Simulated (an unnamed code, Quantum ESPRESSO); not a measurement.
## SrBe (Pm-3m): what goes wrong in a phonon run

Aim: a sound run on SrBe (Pm-3m), then inputs with one fault each.

Program: Quantum ESPRESSO 7.5. Level of theory: DFT LDA, scalar-relativistic, plane waves, GBRV ultrasoft pseudopotentials. Results are calculated unless marked as measured.

Report form: the programs' logs are mostly left out.

The structure was built from a prototype and need not be the compound's stable phase.

### 1. The structure

Symmetry: Pm-3m, No. 221, cubic system. Conventional cell: a = 3.647 Å, b = 3.647 Å, c = 3.647 Å, α = 90.00°, β = 90.00°, γ = 90.00°. Nearest to Be lie 8 Sr at 3.16 Å. Sr has 8 Be at 3.16 Å nearest. Farther neighbours are not listed.

### 2. Ground state

Perturbation theory inherits every error of the wavefunctions, so the threshold is set near the limit of the arithmetic. Occupations are smeared.

The input, scf.in:

```
&control
   calculation = 'scf'
   prefix = 'x'
   outdir = './tmp'
   pseudo_dir = './pseudo'
   tprnfor = .true.
   tstress = .true.
/
&system
   ibrav = 1
   celldm(1) = 6.89117817
   nat = 2
   ntyp = 2
   ecutwfc = 45.0
   ecutrho = 270.0
   occupations = 'smearing'
   smearing = 'gaussian'
   degauss = 0.02
/
&electrons
   conv_thr = 1.0d-12
   mixing_beta = 0.7
   electron_maxstep = 100
/
ATOMIC_SPECIES
 Be      9.0122  Be.upf
 Sr     87.6200  Sr.upf
ATOMIC_POSITIONS crystal
 Be     0.000000000   0.000000000   0.000000000
 Sr     0.500000000   0.500000000   0.500000000
K_POINTS automatic
 8 8 8 0 0 0
```

Started as:

```console
OMP_NUM_THREADS=1 mpirun -n 4 pw.x -nk 4 -in scf.in > scf.out
```

Elapsed: 4.7 s, on 4 MPI ranks of Arm Neoverse V1, shared host.

Numbers from this step:

| Property | Result |
| --- | --- |
| volume per atom | 24.25 Å³ |
| pressure | -0.018 GPa |
| gap on the k-mesh | 0 eV |

The cell stands at -0.018 GPa, close enough for phonons.

### 3. Phonons on a q mesh

Linear response treats each wavevector in the unit cell, with no supercell; the 2×2×2 mesh fixes the range of the force constants to be had.

The input, ph.in:

```
phonons
&inputph
   prefix = 'x'
   outdir = './tmp'
   fildyn = 'x.dyn'
   tr2_ph = 1.0d-18
   alpha_mix(1) = 0.4
   nmix_ph = 8
   ldisp = .true.
   nq1 = 2
   nq2 = 2
   nq3 = 2
/
```

Started as:

```console
OMP_NUM_THREADS=1 mpirun -n 4 ph.x -nk 4 -in ph.in > ph.out
```

The job ended after 4.8 min (4 MPI ranks; 19 min of CPU time).

This step gave:

```yaml
largest_acoustic_frequency_at_the_zone_centre_before_the_sum_rule: -7.64 cm⁻¹
highest_optical_zone_centre_mode_no_lo_to_term: 304.3 cm⁻¹
lowest_optical_zone_centre_mode: 304.3 cm⁻¹
lowest_mode_on_the_q_mesh_acoustic_ones_at_the_zone_centre_apart: -56.11 cm⁻¹
```

Frequencies (cm⁻¹) at each irreducible wavevector; negative means imaginary. Frequencies by wavevector:

```
 q (fractions)  star  mode 1  mode 2  mode 3  mode 4  mode 5  mode 6
         0 0 0     1   -7.64   -7.64   -7.64   304.3   304.3   304.3
      0 0 -0.5     3   94.29   94.29   126.4   152.3   304.3   304.3
   0 -0.5 -0.5     3  -56.11  -56.11   83.51   166.5   166.5   316.5
-0.5 -0.5 -0.5     1   110.8   110.8   110.8   135.6   135.6   135.6
```

The acoustic modes at Γ come out as far as 7.6 cm⁻¹ from zero, where they should vanish, a small numerical error.

### 4. Ground state: a cutoff typed in eV

scf.in: that of step 2 with these lines changed.

```diff
@@ -13,4 +13,4 @@
    ntyp = 2
-   ecutwfc = 45.0
-   ecutrho = 270.0
+   ecutwfc = 612
+   ecutrho = 3672.0
    occupations = 'smearing'
@@ -20,5 +20,5 @@
 &electrons
-   conv_thr = 1.0d-12
+   conv_thr = 1.0d-10
    mixing_beta = 0.7
-   electron_maxstep = 100
+   electron_maxstep = 60
 /
```

Started as:

```console
OMP_NUM_THREADS=1 mpirun -n 4 pw.x -nk 4 -in scf.in > scf.out
```

It took 90 s on 4 MPI ranks.

The run was cut off at its time limit.

The fault: a cutoff typed in eV.

pw.x reads Rydberg, so the basis is 13.6 times higher in energy and about 50 times larger than meant.

### 5. What came out

```
A cutoff typed in eV (pw.x) : cut off at the time limit
```

In words: With a cutoff typed in eV the run met its time limit without a result.

[Host names and launcher messages were left out of these logs when they were recorded.]

[Logs are printed without paths, hosts, clocks, repeated set-up lines and the standing remarks that a program may print on its own settings, such as how far it seeks lower states.]

[Hosts, paths, dates, database ids (printed as entryN), source tags and the programs' standing remarks are cut or masked in the printed files.]
